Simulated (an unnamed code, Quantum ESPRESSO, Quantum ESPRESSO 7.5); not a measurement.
## Work function of Al(111), 5 layers, one monolayer of Pt on top sites

Aim: the work function of each face of Al(111), 5 layers, one monolayer of Pt on top sites, and how it moves with functional, pseudopotentials and boundary condition.

Calculated with Quantum ESPRESSO 7.5; plane-wave DFT, PBE, GBRV ultrasoft pseudopotentials (geometry and cross-check by the unnamed code with PAW datasets; geometry under PBE).

### 1. The structure

The cell holds 6 atoms: 5 Al and 1 Pt. Cell: a = 2.864 Å, b = 2.864 Å, c = 28.353 Å, α = 90.0°, β = 90.0°, γ = 60.0°. It derives from Al. Vacuum lies along c.

### 2. Relaxation with the unnamed code

A relaxation in the unnamed code fixes the structure of this slab for the runs on it.

Input file input.yaml:

```yaml
crystal:
  lattice:
    - [2.8637824638, 0.0, 0.0]
    - [1.4318912319, 2.4801083646, 0.0]
    - [0.0, 0.0, 28.3530743609]
  atoms:
    - { symbol: Al, position: [0.6666666667, 0.6666666667, 0.2927372141] }
    - { symbol: Al, position: [0.0, 0.0, 0.3752068807] }
    - { symbol: Al, position: [0.3333333333, 0.3333333333, 0.4576765474] }
    - { symbol: Al, position: [0.6666666667, 0.6666666667, 0.540146214] }
    - { symbol: Al, position: [0.0, 0.0, 0.6226158806] }
    - { symbol: Pt, position: [0.0, 0.0, 0.7132586083] }
kpoints:
  mp_grid: { grid: [12, 12, 1] }
hamiltonian:
  xc: pbe
scf:
  occupations: { method: fermi_dirac, width: 0.1 }
  convergence: { dr2_threshold: 1.0e-08 }
efield:
  axis: 3
  dipole_correction: true
  ramp_position: 0.97
  ramp_width: 0.04
relax:
  f_tol: 0.01
  constraints: [{ sites: [0, 1, 2] }]
output:
  write_potential: true
  write_density: true
  volumetric_format: npy
```

Command:

```
> dft run input.yaml --threads 4 --pin off --max-ram 8192MiB --backend cpu --events-out ev --progress --plain --runs-dir out
```

Numbers of over 12 decimals in the logs are rounded to 6 here.

What it wrote:

```text
Engine: dft, aarch64-unknown-linux-gnu
Pseudopotentials: kind: paw
Pseudopotential: Al, paw, valence charge 3, recommended cutoff 420 eV (normal), Al.paw
Pseudopotential: Pt, paw, valence charge 18, recommended cutoff 420 eV (normal), Pt.paw
Functional definition: PBE
  parameter kappa = 0.804
  parameter beta = 0.066725
  exchange = pbe_x(kappa = kappa, mu = beta*pi^2/3)
  correlation = pbe_c(beta = beta)
Crystal: 6 atoms, lattice volume = 201.377 Å³
Basis set: ecut = 420 eV, 3959 PW (Γ), exchange–correlation on 40×40×384 points (8 copies of the dense FFT grid, shifted against one another)
Bands: 23, of which v1, the nominal top of the filled ones, is band 17 counted from 1 (16 counted from 0)
Symmetry: 6 space group operations
Space group: P3m1 (ITA 156), of the structure as read, at distance tolerance 5.9e-5 Å
k-points: 19 of 144 (time reversal used)
Non-local potential: Al, projectors of the file, l = 0: 2, l = 1: 2, l = 2: 1
Non-local potential: Pt, projectors of the file, l = 0: 3, l = 1: 2, l = 2: 2, l = 3: 1
PAW form: soft (Blöchl's): semilocal exchange-correlation on the pseudo side does not see the compensation charge
PAW one-centre angular grid: Al, 110 points (default); XC on 64 Gauss nodes
PAW one-centre angular grid: Pt, 590 points (default); XC on 64 Gauss nodes
Initial density: superposition of atomic densities (neutral atoms: chi_scale 0, normalization atom), corrected by the library's trained network
Initial wavefunctions: pseudopotential atomic-orbital guess
Functional: x = pbe(κ = 0.804, μ = 0.219515), c = pbe(β = 0.066725)
SCF iter   1: F=—  HF=-15210.053861 eV  |F-HF|=—  |Δ(HF+E_count)|=         —  Δρ=5.03e-3  dr2=1.70e0  ethr=1.77e-3  p=-0.048 e·Å  D=-4.32e-2 V/Å  ΔV_dip=1.22 eV  dr2_dipole=1.28e0  V_vac-E_F(+/−)=5.37/4.14 eV  ⟨swp⟩=9.1  Hψ=2728  notcnv=0
efield: sawtooth ramp at fractional position 0.9700 (set: `efield.ramp_position`, or a place that a band, a saddle search or an elastic batch's reference lends), width 0.0400; the density the first Hamiltonian is built on has a dipole p = -0.048 e·Å; the dipole correction subtracts the counter field D = -4.32e-2 V/Å, which shifts the + side's vacuum level by +1.22 eV against the − side's; the planar-averaged density in the ramp window peaks in size at 1.1e-5 e/Å³
preconditioner: auto → LDOS  [metal: Δε(μ)=0.023 eV  Ē_g=6.147 eV  σ=0.100 eV  W_gap=0.06  n_scr=18 (ndim 8)  ℏωp=13.1 eV  f_vac=0.429  D(μ)=2.71/eV (n_scr^D=14)  β→1.0]
SCF iter   2: F=—  HF=-15210.028326 eV  |F-HF|=—  |Δ(HF+E_count)|=   2.55e-2  Δρ=9.39e-4  dr2=2.32e-2  ethr=1.77e-3  p=-0.049 e·Å  D=-4.38e-2 V/Å  ΔV_dip=1.24 eV  dr2_dipole=1.06e-2  V_vac-E_F(+/−)=5.31/4.07 eV  ⟨swp⟩=1.3  Hψ=608  notcnv=0  defer=5
SCF iter   3: F=—  HF=-15210.028443 eV  |F-HF|=—  |Δ(HF+E_count)|=   1.16e-4  Δρ=6.40e-4  dr2=4.64e-3  ethr=7.04e-5  p=-0.048 e·Å  D=-4.31e-2 V/Å  ΔV_dip=1.22 eV  dr2_dipole=1.29e-3  V_vac-E_F(+/−)=5.26/4.04 eV  ⟨swp⟩=2.7  Hψ=662  notcnv=0  defer=6
SCF iter   4: F=—  HF=-15210.027912 eV  |F-HF|=—  |Δ(HF+E_count)|=   5.30e-4  Δρ=2.66e-4  dr2=5.88e-4  ethr=1.40e-5  p=-0.050 e·Å  D=-4.49e-2 V/Å  ΔV_dip=1.27 eV  dr2_dipole=1.21e-6  V_vac-E_F(+/−)=5.31/4.04 eV  ⟨swp⟩=2.0  Hψ=635  notcnv=0  defer=6
SCF iter   5: F=—  HF=-15210.027812 eV  |F-HF|=—  |Δ(HF+E_count)|=   1.00e-4  Δρ=3.42e-5  dr2=6.18e-6  ethr=1.78e-6  p=-0.050 e·Å  D=-4.45e-2 V/Å  ΔV_dip=1.26 eV  dr2_dipole=1.39e-8  V_vac-E_F(+/−)=5.30/4.04 eV  ⟨swp⟩=2.1  Hψ=659  notcnv=0  defer=6
SCF iter   6: F=—  HF=-15210.027927 eV  |F-HF|=—  |Δ(HF+E_count)|=   1.15e-4  Δρ=1.08e-5  dr2=4.36e-7  ethr=1.87e-8  p=-0.050 e·Å  D=-4.47e-2 V/Å  ΔV_dip=1.27 eV  dr2_dipole=3.06e-8  V_vac-E_F(+/−)=5.30/4.04 eV  ⟨swp⟩=3.0  Hψ=839  notcnv=0  defer=6
SCF iter   7: F=—  HF=-15210.027927 eV  |F-HF|=—  |Δ(HF+E_count)|=   4.04e-7  Δρ=3.20e-6  dr2=2.85e-8  ethr=1.32e-9  p=-0.050 e·Å  D=-4.47e-2 V/Å  ΔV_dip=1.27 eV  dr2_dipole=1.02e-12  V_vac-E_F(+/−)=5.30/4.03 eV  ⟨swp⟩=2.4  Hψ=696  notcnv=0  defer=6
SCF iter   8: F=-15210.027927 eV  HF=-15210.027927 eV  |F-HF|=2.20e-9  |Δ(HF+E_count)|=   5.32e-8  Δρ=7.47e-7  dr2=1.81e-9  ethr=3.03e-11  p=-0.050 e·Å  D=-4.47e-2 V/Å  ΔV_dip=1.27 eV  dr2_dipole=1.30e-14  V_vac-E_F(+/−)=5.30/4.03 eV  ⟨swp⟩=9.6  Hψ=2951  notcnv=0
SCF 1 converged in 8 iterations: F = -15210.027927 eV  dr2 = 1.81e-9
  greatest PAW one-centre occupation: 1.000 electrons in one spin orbital (limit 2), on the Pt atom at site 5 (counted from 0), in its partial waves of l = 0
relax step   1: F+E_penalty+E_count = -15210.02792737 eV  Δ(F+E_penalty+E_count) = +0.000e0 eV  max|allowed force component| = 1.060e0 eV/Å  Δτ_max = 0.0000 Å  (8 SCF iters, accepted)
Initial density: handed on by an earlier stage of this run
Initial wavefunctions: those handed on with the density
iter 1 solved again at ethr=2.61e-3 eV; its pass at ethr=3.10e-3 eV (dr2=8.61e-1 eV) is discarded
SCF iter   1: F=—  HF=-15210.200140 eV  |F-HF|=—  |Δ(HF+E_count)|=         —  Δρ=1.36e-2  dr2=8.50e-1  ethr=2.61e-3  p=-0.050 e·Å  D=-4.47e-2 V/Å  ΔV_dip=1.27 eV  dr2_dipole=4.06e-1  V_vac-E_F(+/−)=5.25/3.99 eV  ⟨swp⟩=1.1  Hψ=2203  notcnv=0  defer=4
efield: sawtooth ramp at fractional position 0.9700 (set: `efield.ramp_position`, or a place that a band, a saddle search or an elastic batch's reference lends), width 0.0400; the density the first Hamiltonian is built on has a dipole p = -0.050 e·Å; the dipole correction subtracts the counter field D = -4.47e-2 V/Å, which shifts the + side's vacuum level by +1.27 eV against the − side's; the planar-averaged density in the ramp window peaks in size at 1.5e-6 e/Å³
preconditioner: auto → LDOS  [metal: Δε(μ)=0.067 eV  Ē_g=6.208 eV  σ=0.100 eV  W_gap=0.17  n_scr=18 (ndim 8)  ℏωp=13.1 eV  f_vac=0.438  D(μ)=2.56/eV (n_scr^D=12)  β→1.0]
SCF iter   2: F=—  HF=-15210.165709 eV  |F-HF|=—  |Δ(HF+E_count)|=   3.44e-2  Δρ=5.63e-3  dr2=1.30e-1  ethr=2.58e-3  p=-0.037 e·Å  D=-3.33e-2 V/Å  ΔV_dip=0.94 eV  dr2_dipole=2.10e-3  V_vac-E_F(+/−)=4.99/4.05 eV  ⟨swp⟩=2.4  Hψ=717  notcnv=0  defer=4
SCF iter   3: F=—  HF=-15210.150703 eV  |F-HF|=—  |Δ(HF+E_count)|=   1.50e-2  Δρ=2.67e-3  dr2=4.03e-2  ethr=3.93e-4  p=-0.038 e·Å  D=-3.43e-2 V/Å  ΔV_dip=0.97 eV  dr2_dipole=5.06e-3  V_vac-E_F(+/−)=5.04/4.06 eV  ⟨swp⟩=2.4  Hψ=915  notcnv=0  defer=6
SCF iter   4: F=—  HF=-15210.145031 eV  |F-HF|=—  |Δ(HF+E_count)|=   5.67e-3  Δρ=7.93e-4  dr2=1.48e-3  ethr=1.22e-4  p=-0.035 e·Å  D=-3.18e-2 V/Å  ΔV_dip=0.90 eV  dr2_dipole=7.65e-6  V_vac-E_F(+/−)=4.97/4.07 eV  ⟨swp⟩=2.2  Hψ=627  notcnv=0  defer=6
[...]
preconditioner: auto → LDOS  [metal: Δε(μ)=0.076 eV  Ē_g=6.227 eV  σ=0.100 eV  W_gap=0.19  n_scr=18 (ndim 8)  ℏωp=13.1 eV  f_vac=0.438  D(μ)=2.57/eV (n_scr^D=12)  β→1.0]
SCF iter   2: F=—  HF=-15210.158781 eV  |F-HF|=—  |Δ(HF+E_count)|=   3.28e-3  Δρ=2.32e-3  dr2=3.54e-2  ethr=3.35e-4  p=-0.043 e·Å  D=-3.85e-2 V/Å  ΔV_dip=1.09 eV  dr2_dipole=8.98e-3  V_vac-E_F(+/−)=5.15/4.06 eV  ⟨swp⟩=2.4  Hψ=764  notcnv=0  defer=5
SCF iter   3: F=—  HF=-15210.154136 eV  |F-HF|=—  |Δ(HF+E_count)|=   4.65e-3  Δρ=1.19e-3  dr2=1.28e-2  ethr=1.07e-4  p=-0.035 e·Å  D=-3.13e-2 V/Å  ΔV_dip=0.89 eV  dr2_dipole=2.57e-5  V_vac-E_F(+/−)=4.95/4.06 eV  ⟨swp⟩=2.0  Hψ=747  notcnv=0  defer=5
SCF iter   4: F=—  HF=-15210.152246 eV  |F-HF|=—  |Δ(HF+E_count)|=   1.89e-3  Δρ=2.99e-4  dr2=4.98e-4  ethr=3.88e-5  p=-0.037 e·Å  D=-3.31e-2 V/Å  ΔV_dip=0.94 eV  dr2_dipole=5.86e-5  V_vac-E_F(+/−)=5.01/4.07 eV  ⟨swp⟩=2.1  Hψ=575  notcnv=0  defer=5
SCF iter   5: F=—  HF=-15210.152172 eV  |F-HF|=—  |Δ(HF+E_count)|=   7.38e-5  Δρ=6.62e-5  dr2=4.00e-5  ethr=1.51e-6  p=-0.037 e·Å  D=-3.35e-2 V/Å  ΔV_dip=0.95 eV  dr2_dipole=9.48e-7  V_vac-E_F(+/−)=5.02/4.07 eV  ⟨swp⟩=2.1  Hψ=673  notcnv=0  defer=5
SCF iter   6: F=—  HF=-15210.152117 eV  |F-HF|=—  |Δ(HF+E_count)|=   5.51e-5  Δρ=1.50e-5  dr2=3.97e-7  ethr=1.21e-7  p=-0.037 e·Å  D=-3.35e-2 V/Å  ΔV_dip=0.95 eV  dr2_dipole=3.37e-8  V_vac-E_F(+/−)=5.02/4.07 eV  ⟨swp⟩=2.2  Hψ=707  notcnv=0  defer=5
SCF iter   7: F=—  HF=-15210.152197 eV  |F-HF|=—  |Δ(HF+E_count)|=   8.01e-5  Δρ=4.92e-6  dr2=9.47e-8  ethr=1.20e-9  p=-0.037 e·Å  D=-3.35e-2 V/Å  ΔV_dip=0.95 eV  dr2_dipole=1.13e-11  V_vac-E_F(+/−)=5.02/4.07 eV  ⟨swp⟩=3.2  Hψ=964  notcnv=0  defer=5
SCF iter   8: F=-15210.152197 eV  HF=-15210.152197 eV  |F-HF|=6.36e-9  |Δ(HF+E_count)|=   1.18e-7  Δρ=9.39e-7  dr2=1.44e-9  ethr=3.03e-11  p=-0.037 e·Å  D=-3.35e-2 V/Å  ΔV_dip=0.95 eV  dr2_dipole=6.86e-12  V_vac-E_F(+/−)=5.02/4.07 eV  ⟨swp⟩=8.5  Hψ=3234  notcnv=0
SCF 3 converged in 8 iterations: F = -15210.152197 eV  dr2 = 1.44e-9
relax step   3: F+E_penalty+E_count = -15210.15219715 eV  Δ(F+E_penalty+E_count) = -7.235e-3 eV  max|allowed force component| = 1.642e-2 eV/Å  Δτ_max = 0.0850 Å  (8 SCF iters, accepted)
SCF iter   1: F=—  HF=-15210.152182 eV  |F-HF|=—  |Δ(HF+E_count)|=         —  Δρ=1.34e-4  dr2=8.92e-5  ethr=2.89e-6  p=-0.037 e·Å  D=-3.35e-2 V/Å  ΔV_dip=0.95 eV  dr2_dipole=9.60e-7  V_vac-E_F(+/−)=5.02/4.07 eV  ⟨swp⟩=2.1  Hψ=937  notcnv=0  defer=5
efield: sawtooth ramp at fractional position 0.9700 (set: `efield.ramp_position`, or a place that a band, a saddle search or an elastic batch's reference lends), width 0.0400; the density the first Hamiltonian is built on has a dipole p = -0.037 e·Å; the dipole correction subtracts the counter field D = -3.35e-2 V/Å, which shifts the + side's vacuum level by +0.95 eV against the − side's; the planar-averaged density in the ramp window peaks in size at 9.3e-7 e/Å³
preconditioner: auto → LDOS  [metal: Δε(μ)=0.051 eV  Ē_g=6.254 eV  σ=0.100 eV  W_gap=0.12  n_scr=18 (ndim 8)  ℏωp=13.1 eV  f_vac=0.439  D(μ)=2.69/eV (n_scr^D=14)  β→1.0]
SCF iter   2: F=—  HF=-15210.152144 eV  |F-HF|=—  |Δ(HF+E_count)|=   3.71e-5  Δρ=7.26e-5  dr2=4.49e-5  ethr=2.70e-7  p=-0.037 e·Å  D=-3.33e-2 V/Å  ΔV_dip=0.95 eV  dr2_dipole=1.28e-5  V_vac-E_F(+/−)=5.02/4.07 eV  ⟨swp⟩=2.4  Hψ=885  notcnv=0  defer=5
SCF iter   3: F=—  HF=-15210.152141 eV  |F-HF|=—  |Δ(HF+E_count)|=   3.31e-6  Δρ=2.94e-5  dr2=8.54e-6  ethr=1.36e-7  p=-0.037 e·Å  D=-3.35e-2 V/Å  ΔV_dip=0.95 eV  dr2_dipole=1.80e-7  V_vac-E_F(+/−)=5.02/4.07 eV  ⟨swp⟩=2.1  Hψ=657  notcnv=0  defer=5
SCF iter   4: F=—  HF=-15210.152211 eV  |F-HF|=—  |Δ(HF+E_count)|=   7.02e-5  Δρ=5.39e-6  dr2=4.54e-7  ethr=2.59e-8  p=-0.037 e·Å  D=-3.35e-2 V/Å  ΔV_dip=0.95 eV  dr2_dipole=2.61e-7  V_vac-E_F(+/−)=5.02/4.07 eV  ⟨swp⟩=2.0  Hψ=601  notcnv=0  defer=5
SCF iter   5: F=—  HF=-15210.152211 eV  |F-HF|=—  |Δ(HF+E_count)|=   8.23e-8  Δρ=1.08e-6  dr2=1.91e-8  ethr=1.38e-9  p=-0.037 e·Å  D=-3.35e-2 V/Å  ΔV_dip=0.95 eV  dr2_dipole=1.18e-8  V_vac-E_F(+/−)=5.02/4.07 eV  ⟨swp⟩=2.0  Hψ=600  notcnv=0  defer=5
SCF iter   6: F=-15210.152211 eV  HF=-15210.152211 eV  |F-HF|=4.45e-9  |Δ(HF+E_count)|=   2.62e-8  Δρ=3.86e-7  dr2=5.78e-10  ethr=3.03e-11  p=-0.037 e·Å  D=-3.35e-2 V/Å  ΔV_dip=0.95 eV  dr2_dipole=2.87e-10  V_vac-E_F(+/−)=5.02/4.07 eV  ⟨swp⟩=9.1  Hψ=2788  notcnv=0
SCF 4 converged in 6 iterations: F = -15210.152211 eV  dr2 = 5.78e-10
relax step   4: F+E_penalty+E_count = -15210.15221146 eV  Δ(F+E_penalty+E_count) = -1.431e-5 eV  max|allowed force component| = 3.794e-4 eV/Å  Δτ_max = 0.0027 Å  (6 SCF iters, accepted)
NSCF: frozen V_eff on 19 k-points
the band table was solved once a step of the walk had ended and its energy, with any forces and stress, was formed, with the checks that follow a solve (2900 applications of the Hamiltonian). They found nothing against the state; the energy, forces and stress were not computed again (output.eigenvalues in the input reference)
SCF converged after 6 iterations
Free energy (F): -15210.152211 eV
Harris-Foulkes:  -15210.152211 eV  (|F-HF|=4.45e-9)
Internal energy: -15210.063245 eV  (E = F + TS)
E sigma→0 (E₀):  -15210.107728 eV
Entropy (-TS):   -0.088966 eV (-14.828 meV/atom)
Fermi energy:    2.642291 eV
Dipole field:    D = -0.033513 V/Å  (p = -0.037296 e·Å, saw-weighted, corrected)
Work function:   Φ+ = 5.0197 eV   Φ− = 4.0695 eV
Levels:          The Fermi level and band energies are counted from a zero that moves with the ramp; work functions are not
--- Per-component energies (eV) ---
  E_band       = -513.648058
  E_kinetic    = 747.504758
  E_local      = -22747.151101  (includes V_loc(G=0)·N_el)
  E_nonlocal   = 252.020291
  E_hartree    = 10991.147175
  E_xc         = -457.844577
  E_vxc        = -443.973517  (∫ρ·V_xc dr)
  E_paw        = -11790.894037  (= ΣΔE_a)
  E_vpaw       = -307.541469  (= ΣTr[D̂ρ^β])
  E_aug_tail   = 0.000195  (compensation charges beyond the density's cutoff)
  E_efield     = 0.000625  (sawtooth field / dipole correction)
  E_vefield    = 3.202711  (∫n·V_field dr)
  E_ewald      = 7795.153427
  E_smearing   = -0.088966  (= −TS)
  E_closure    = 0.000000  (closes the sum)
  Σ components = -15210.152211   (vs F -15210.152211, Δ=0.00e0)
--- Forces (eV/Å), atoms counted from 1 ---
  atom   1  Al     0.00000000     0.00000000    -0.02198003
  atom   2  Al     0.00000000     0.00000000     0.08622949
  atom   3  Al    -0.00000000    -0.00000000    -0.06450500
  atom   4  Al     0.00000000    -0.00000000     0.00037941
  atom   5  Al     0.00000000    -0.00000000    -0.00008042
  atom   6  Pt     0.00000000    -0.00000000    -0.00005553
  max |Σ_I F_I| component: 1.21e-5 eV/Å
--- Band table (eV; the first three rows and the last of 19) ---
  k-point 0: bands = [... 13 lower, 0.4772, 1.6951, 1.6951, 2.1092, 3.9952, 5.8749, 6.8559, 7.7606, ... 2 higher]
  k-point 1: bands = [... 13 lower, 0.5548, 1.3107, 1.6545, 2.4790, 4.2326, 6.0399, 7.0115, 7.9338, ... 2 higher]
  k-point 2: bands = [... 13 lower, 0.5998, 1.1875, 1.5454, 3.0468, 4.8272, 6.4710, 7.4077, 7.9161, ... 2 higher]
  k-point 18: bands = [... 13 lower, 0.3615, 0.4363, 1.2001, 1.2869, 1.7528, 2.6330, 3.4153, 3.6520, ... 2 higher]
--- Relaxed structure (4 steps of the walk, 4 accepted, 0 SCFs on fresh bases) ---
  F+E_penalty+E_count = -15210.15221146 eV   max|allowed force component| = 3.794e-4 eV/Å
  atoms:
    - { symbol: Al, position: [0.666667, 0.666667, 0.292737] }
    - { symbol: Al, position: [0.0, 0.0, 0.375207] }
    - { symbol: Al, position: [0.333333, 0.333333, 0.4576765474] }
    - { symbol: Al, position: [0.666667, 0.666667, 0.539800] }
    - { symbol: Al, position: [0, 0, 0.620845] }
    - { symbol: Pt, position: [0, 0, 0.704473] }
```

Run time: 8.9 s. Hardware: 4 threads of Arm Neoverse V1, shared host; peak memory 0.47 GiB.

The steps of the relaxation:

```tsv
step	energy less that of the first step (eV)	largest force component (eV/Å)
1	0.0000	1.0596
2	-0.1170	0.3505
3	-0.1243	0.0164
4	-0.1243	0.0004
```

Forces are held to the 6 operations that the run works with; a distortion that breaks them can't arise in this run.

The atoms that moved most (Å):

```tsv
atom	dx	dy	dz	length
Pt6	0.000	0.000	-0.249	0.249
Al5	0.000	0.000	-0.050	0.050
Al4	0.000	0.000	-0.010	0.010
```

Final coordinates:

```cif
data_structure
_symmetry_space_group_name_H-M 'P 1'
_symmetry_Int_Tables_number 1
_cell_length_a 2.8638
_cell_length_b 2.8638
_cell_length_c 28.3531
_cell_angle_alpha 90.000
_cell_angle_beta 90.000
_cell_angle_gamma 60.000
_cell_volume 201.38
loop_
_atom_site_label
_atom_site_type_symbol
_atom_site_fract_x
_atom_site_fract_y
_atom_site_fract_z
_atom_site_occupancy
Al1 Al 0.66667 0.66667 0.29274 1
Al2 Al 0.00000 0.00000 0.37521 1
Al3 Al 0.33333 0.33333 0.45768 1
Al4 Al 0.66667 0.66667 0.53980 1
Al5 Al 0.00000 0.00000 0.62084 1
Pt6 Pt 0.00000 0.00000 0.70447 1
```

The relaxation lowers the energy by 21 meV an atom. Held were the atoms numbered 1, 2 and 3; the forces quoted are those on the free ones.

Read from the output:

```
free energy                     : -15210.1522 eV
energy at zero smearing         : -15210.1077 eV
smearing term TS                : 0.08897 eV
Fermi energy                    : 2.642 eV
symmetry operations             : 6
work function of the upper face : 5.020 eV
work function of the lower face : 4.070 eV
dipole along the normal         : -0.03730 e·Å
```

(Continued in part 2 of 7.)

[Logs are printed without paths, hosts, clocks, repeated set-up lines and the standing remarks that a program may print on its own settings, such as how far it seeks lower states.]

[Hosts, paths, dates, database ids (printed as entryN), source tags and the programs' standing remarks are cut or masked in the printed files.]

[Maps of the electrostatic potential energy from the unnamed code leave out the sawtooth potential of an applied field or a dipole correction, so their vacuum need not be flat; planar profiles and work functions include it.]
